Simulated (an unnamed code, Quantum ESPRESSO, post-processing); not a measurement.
# honeycomb SnS, layer by layer, part 2 of 2

Aim: screening, gap and ionisation potential of honeycomb SnS against the number of layers.

Quantum ESPRESSO 7.5; plane-wave DFT, LDA, GBRV ultrasoft pseudopotentials; geometry by the unnamed code with PAW datasets.

So far. Step 13 (Potential by pp.x, 2 layers): The slope in the vacuum is 0.100 eV/Å for an applied 0.10 V/Å, as it should be. Step 14 (Bands along a path, 2 layers: no field): Along this path the valence top lies between K and Γ and the conduction bottom near M.

### Step 16. Geometry from the unnamed code, 3 layers

Level of this step: plane-wave DFT, PBE-D3(BJ), unnamed-code PAW (unnamed code).

System of this step: honeycomb SnS, 3 layers, AA' stacking. The cell holds 6 atoms: 3 S and 3 Sn. Its edges and angles: a = 3.750 Å, b = 3.750 Å, c = 27.980 Å, α = 90.0°, β = 90.0°, γ = 120.0°. It derives from SnS. Vacuum lies along c.

Input file input.yaml:

```yaml
crystal:
  lattice:
    - [3.75, 0.0, 0.0]
    - [-1.875, 3.2475952642, 0.0]
    - [0.0, 0.0, 27.98]
  atoms:
    - { symbol: S, position: [0.6666666667, 0.3333333333, 0.3037884203] }
    - { symbol: Sn, position: [0.3333333333, 0.6666666667, 0.355968549] }
    - { symbol: S, position: [0.3333333333, 0.6666666667, 0.4739099357] }
    - { symbol: Sn, position: [0.6666666667, 0.3333333333, 0.5260900643] }
    - { symbol: S, position: [0.6666666667, 0.3333333333, 0.644031451] }
    - { symbol: Sn, position: [0.3333333333, 0.6666666667, 0.6962115797] }
kpoints:
  mp_grid: { grid: [12, 12, 1] }
hamiltonian:
  xc: pbe
  dispersion: d3bj
scf:
  occupations: { method: fermi_dirac, width: 0.05 }
  convergence: { dr2_threshold: 1.0e-08 }
efield:
  axis: 3
  dipole_correction: true
  ramp_position: 0.97
  ramp_width: 0.04
relax:
  f_tol: 0.01
  cell: { fix: [c, alpha, beta] }
output:
  write_potential: true
  write_density: true
  volumetric_format: npy
```

Command:

```sh
$ dft run input.yaml --threads 4 --pin off --max-ram 8192MiB --backend cpu --events-out ev --progress --plain --runs-dir out
```

Run time: 43 s. Hardware: 4 threads of AMD EPYC 7R13 (Zen 3), shared host; peak memory 0.78 GiB; 2.7 min of CPU time.

Step by step:

```tsv
step	energy less that of the first step (eV)	largest force component (eV/Å)	pressure (GPa)	volume (Å³)
1	0.0000	0.2902	0.33	340.75
2	-0.0754	0.2964	0.21	340.09
3	-0.1071	0.2773	0.09	338.36
4	-0.1254	0.0560	-0.04	335.64
5	-0.1272	0.0083	0.00	334.10
6	-0.1275	0.0055	0.01	333.53
7*	-0.1269	0.0057	0.01	333.53
```

Relaxation steps marked * repeat the geometry before them on a plane-wave basis chosen anew for their cell, so energy and pressure can jump there.

```tsv
cell as run	before	after	change
a (Å)	3.750	3.710	-1.1 %
b (Å)	3.750	3.710	-1.1 %
```

The atoms that moved most (Å, along periodic axes as changes of fractional coordinates times the final cell, across vacuum about the mean position):

```tsv
atom	dx	dy	dz	length
Sn6	0.000	0.000	0.540	0.540
S1	0.000	0.000	-0.536	0.536
Sn2	0.000	0.000	-0.522	0.522
S5	0.000	0.000	0.521	0.521
S3	0.000	0.000	-0.011	0.011
Sn4	0.000	0.000	0.008	0.008
```

The relaxed structure:

```xyz
6
Lattice="3.7101 0.0000 0.0000 -1.8550 3.2130 0.0000 0.0000 0.0000 27.9800" Properties=species:S:1:pos:R:3
S     1.8550    1.0710    7.9639
Sn    0.0000    2.1420    9.4378
S     0.0000    2.1420   13.2493
Sn    1.8550    1.0710   14.7284
S     1.8550    1.0710   18.5408
Sn    0.0000    2.1420   20.0197
```

Read from the output:

```
free energy                                                      : -20782.1148 eV
energy at zero smearing                                          : -20782.1136 eV
smearing term TS                                                 : 0.002497 eV
Fermi energy                                                     : 0.9562 eV
gap by band count                                                : 0.4000 eV
dipole along the normal                                          : 0.1907 e·Å
vacuum level at the upper face over a Fermi level inside the gap : 3.414 eV
vacuum level at the lower face over a Fermi level inside the gap : 6.309 eV
```

### Step 17. Ground state, 3 layers: no field

Level of this step: plane-wave DFT, LDA, GBRV ultrasoft pseudopotentials (Quantum ESPRESSO 7.5).

Input file n3.f0.in:

```
&control
  prefix = 'n3.f0'
  outdir = './out'
  pseudo_dir = './pseudo'
  calculation = 'scf'
  tprnfor = .true.
  tefield = .true.
  dipfield = .true.
/
&system
  ibrav = 0
  nat = 6
  ntyp = 2
  ecutwfc = 40
  ecutrho = 200
  occupations = 'smearing'
  smearing = 'fd'
  degauss = 0.004
  edir = 3
  emaxpos = 0.97
  eopreg = 0.04
  eamp = 0.0
  nbnd = 34
/
&electrons
  conv_thr = 1e-09
  mixing_beta = 0.4
  electron_maxstep = 120
  mixing_mode = 'plain'
/
ATOMIC_SPECIES
  S   32.0600  s_lda_v1.4.uspp.F.UPF
  Sn  118.7100  sn_lda_v1.4.uspp.F.UPF
CELL_PARAMETERS angstrom
  3.71006072030483 0.00000000000000 -0.00000000000000
  -1.85503036015242 3.21300683336678 -0.00000000000000
  -0.00000000000000 -0.00000000000000 27.98000000000000
ATOMIC_POSITIONS crystal
  S   0.666666666667 0.333333333333 0.284627806094
  Sn  0.333333333333 0.666666666667 0.337305916282
  S   0.333333333333 0.666666666667 0.473528914311
  Sn  0.666666666667 0.333333333333 0.526391457048
  S   0.666666666667 0.333333333333 0.662646350516
  Sn  0.333333333333 0.666666666667 0.715499555749
K_POINTS automatic
  12 12 1 0 0 0
```

Command:

```sh
$ OMP_NUM_THREADS=1 mpirun -n 4 pw.x -nk 4 -in n3.f0.in > n3.f0.out
```

This step gave:

- free energy: -7470.3008 eV
- energy at zero smearing: -7470.2994 eV
- Fermi energy: 0.6801 eV
- dipole along the normal: 0.1800 e·Å
- valence top, on the run's zero: 0.4328 eV
- conduction bottom, on the run's zero: 0.8660 eV
- gap by band count: 0.4332 eV

### Step 18. Electrostatic potential, 3 layers

Input file n3.f0.pot.in:

```
&inputpp
  prefix = 'n3.f0'
  outdir = './out'
  filplot = 'n3.f0.pot.dat'
  plot_num = 11
/
```

Command:

```sh
$ OMP_NUM_THREADS=1 mpirun -n 4 pp.x -in n3.f0.pot.in > n3.f0.pot.out
```

This step gave:

```
slope of the potential above                                          : 1.98e-4 eV/Å
upper vacuum line continued to the top atoms, over the valence top    : 3.990 eV
slope of the potential below                                          : -1.83e-5 eV/Å
lower vacuum line continued to the bottom atoms, over the valence top : 6.723 eV
vacuum level at the upper face over the valence top of the mesh       : 3.991 eV
vacuum level at the lower face over the valence top of the mesh       : 6.723 eV
```

### Step 19. SCF with pw.x, 3 layers: field 0.1 V/Å

n3.f1.in, as its differences from the input of step 17:

```diff
@@ -1,3 +1,3 @@
 &control
-  prefix = 'n3.f0'
+  prefix = 'n3.f1'
   outdir = './out'
@@ -21,3 +21,3 @@
   eopreg = 0.04
-  eamp = 0.0
+  eamp = 0.00194469
   nbnd = 34
@@ -29,2 +29,3 @@
   mixing_mode = 'plain'
+  startingpot = 'file'
 /
```

Command:

```sh
$ cp -r out/n3.f0.save out/n3.f1.save
$ OMP_NUM_THREADS=1 mpirun -n 4 pw.x -nk 4 -in n3.f1.in > n3.f1.out
```

Numbers from this step:

```
free energy                          : -7470.3233 eV
energy at zero smearing              : -7470.3226 eV
Fermi energy                         : 0.7122 eV
dipole along the normal              : 0.2688 e·Å
valence top, on the run's zero       : 0.4125 eV
conduction bottom, on the run's zero : 0.9512 eV
gap by band count                    : 0.5387 eV
```

### Step 20. Potential by pp.x, 3 layers

Input file n3.f1.pot.in:

```
&inputpp
  prefix = 'n3.f1'
  outdir = './out'
  filplot = 'n3.f1.pot.dat'
  plot_num = 11
/
```

Command:

```sh
$ OMP_NUM_THREADS=1 mpirun -n 4 pp.x -in n3.f1.pot.in > n3.f1.pot.out
```

Numbers from this step:

```
slope of the potential above                                          : 0.1002 eV/Å
upper vacuum line continued to the top atoms, over the valence top    : 3.940 eV
slope of the potential below                                          : 0.09998 eV/Å
lower vacuum line continued to the bottom atoms, over the valence top : 6.816 eV
```

The slope in the vacuum is 0.100 eV/Å for an applied 0.10 V/Å, as it should be.

### Step 21. Bands along a path, 3 layers: no field

n3.f0.bands.in, as its differences from the input of step 19:

```diff
@@ -1,7 +1,6 @@
 &control
-  prefix = 'n3.f1'
+  prefix = 'n3.f0.bands'
   outdir = './out'
   pseudo_dir = './pseudo'
-  calculation = 'scf'
-  tprnfor = .true.
+  calculation = 'bands'
   tefield = .true.
@@ -21,3 +20,3 @@
   eopreg = 0.04
-  eamp = 0.00194469
+  eamp = 0.0
   nbnd = 34
@@ -25,7 +24,6 @@
 &electrons
-  conv_thr = 1e-09
+  conv_thr = 1e-07
   mixing_beta = 0.4
   electron_maxstep = 120
-  mixing_mode = 'plain'
-  startingpot = 'file'
+  mixing_mode = 'local-TF'
 /
@@ -45,3 +43,7 @@
   Sn  0.333333333333 0.666666666667 0.715499555749
-K_POINTS automatic
-  12 12 1 0 0 0
+K_POINTS crystal_b
+4
+  0.0000000000 0.0000000000 0.0000000000 12
+  0.5000000000 0.0000000000 0.0000000000 12
+  0.3333333333 0.3333333333 0.0000000000 12
+  0.0000000000 0.0000000000 0.0000000000 1
```

Command:

```sh
$ cp -r out/n3.f0.save out/n3.f0.bands.save
$ cp out/n3.f0.xml out/n3.f0.bands.xml
$ OMP_NUM_THREADS=1 mpirun -n 4 pw.x -nk 4 -in n3.f0.bands.in > n3.f0.bands.out
```

This step gave:

| Property | Result |
| --- | --- |
| dipole along the normal | 0.1800 e·Å |
| valence top, on the run's zero | 0.4425 eV |
| conduction bottom, on the run's zero | 0.8661 eV |
| gap by band count | 0.4236 eV |

Band numbers count within the set of bands kept for display. Electronic bands along the path, in eV, zero at the highest filled level of the SCF mesh; v1 is the highest filled band, c1 the lowest empty one:

```tsv
point	v4	v3	v2	v1	c1	c2	c3	c4
Γ	-1.33	-0.52	-0.52	-0.21	0.93	1.97	2.82	3.68
halfway	-1.96	-1.13	-1.03	-0.02	1.10	1.96	2.77	2.82
M	-2.45	-1.63	-1.62	-0.72	0.44	1.23	2.08	2.33
halfway	-2.32	-2.15	-1.46	-0.58	0.72	1.53	2.39	2.60
K	-2.22	-2.12	-1.36	-0.51	0.51	1.36	2.26	2.27
halfway	-1.97	-1.77	-0.99	-0.01	1.43	2.22	2.98	3.08
Γ	-1.33	-0.52	-0.52	-0.21	0.93	1.97	2.82	3.68
```

Along this path the valence top lies between K and Γ and the conduction bottom near M.

### Step 22. Polarisability from the dipole between 0 and 0.1 V/A, 3 layers

Numbers from this step:

| Item | Value |
| --- | --- |
| change of slope in the vacuum | 0.09996 eV/Å |
| polarisability a cell | 12.80 Å³ |
| sheet polarisability 4πα/A | 13.49 Å |

The change of the potential energy, second field less first by z:

z (Å), change of the potential energy, second field less first (eV) and a bar from the least value:
```
        0     -0.392 ######
        1     -0.654 
        2     -0.554 ##
        3     -0.454 #####
        4     -0.354 #######
        5     -0.254 ##########
        6     -0.158 ############
        7     -0.084 ##############
        8     -0.061 ##############
        9     -0.060 ##############
       10     -0.055 ##############
       11     -0.043 ###############
       12     -0.016 ###############
       13     -0.001 ################
       14      0.000 ################
       15      0.001 ################
       16      0.007 ################
       17      0.030 ################
       18      0.049 #################
       19      0.051 #################
       20      0.052 #################
       21      0.061 #################
       22      0.111 ##################
       23      0.199 ####################
       24      0.297 #######################
       25      0.397 #########################
       26      0.497 ############################
       27      0.597 ##############################
```

### Step 23. The series side by side

All levels:

```tsv
level	sheet polarisability (Å)	gap without a field (eV)	vacuum over the valence top of the mesh (eV)
1 layer	3.954	2.247	5.741
2 layers	8.34	1.222	4.777
3 layers	13.49	0.4236	3.991
```

### Step 24. Summary of results

```yaml
4pi_alpha_a_of_1_layer: 3.95 Å
gap_along_the_path_1_layer: 2.25 eV
kohn_sham_ionisation_potential_1_layer: 5.74 eV
4pi_alpha_a_of_2_layers: 8.34 Å
gap_along_the_path_2_layers: 1.22 eV
kohn_sham_ionisation_potential_2_layers: 4.77 eV
4pi_alpha_a_of_3_layers: 13.49 Å
gap_along_the_path_3_layers: 0.42 eV
kohn_sham_ionisation_potential_3_layers: 3.98 eV
```

The sheet polarisability 4πα/A grows as 3.95, 8.34 and 13.49 Å for 1, 2 and 3 layers (LDA, GBRV ultrasoft). The last layer adds 5.15 Å of 4πα/A at a spacing of 5.29 Å, nearly as much as a conductor would, so no permittivity is read off. The gap runs 2.25, 1.22 and 0.42 eV, falling with each layer: the layers are polar, and their steps add up and stagger the bands. The single layer was relaxed under plain PBE (a = 3.750 Å), the stacks with a dispersion correction (a = 3.707 Å for two layers), so the first step mixes stacking with a strain of -1.1 %. The nearest atoms of neighbouring layers lie 3.81 Å apart. On the path the edges lie as follows: between K and Γ to M for 1, between K and Γ to near M for 2 and between K and Γ to near M for 3 (valence top to conduction bottom, by number of layers). One stacking was chosen. The ions are clamped in the field. Semilocal gaps are too small and shrink less with thickness than quasiparticle gaps, which also feel the screening by neighbours. Spin-orbit coupling is left out; depending on the atoms that carry the levels of interest, it can split and shift them by tens to hundreds of meV.

[Logs are printed without paths, hosts, clocks, repeated set-up lines and the standing remarks that a program may print on its own settings, such as how far it seeks lower states.]

[Hosts, paths, dates, database ids (printed as entryN), source tags and the programs' standing remarks are cut or masked in the printed files.]

[Maps of the electrostatic potential energy from the unnamed code leave out the sawtooth potential of an applied field or a dipole correction, so their vacuum need not be flat; planar profiles and work functions include it.]
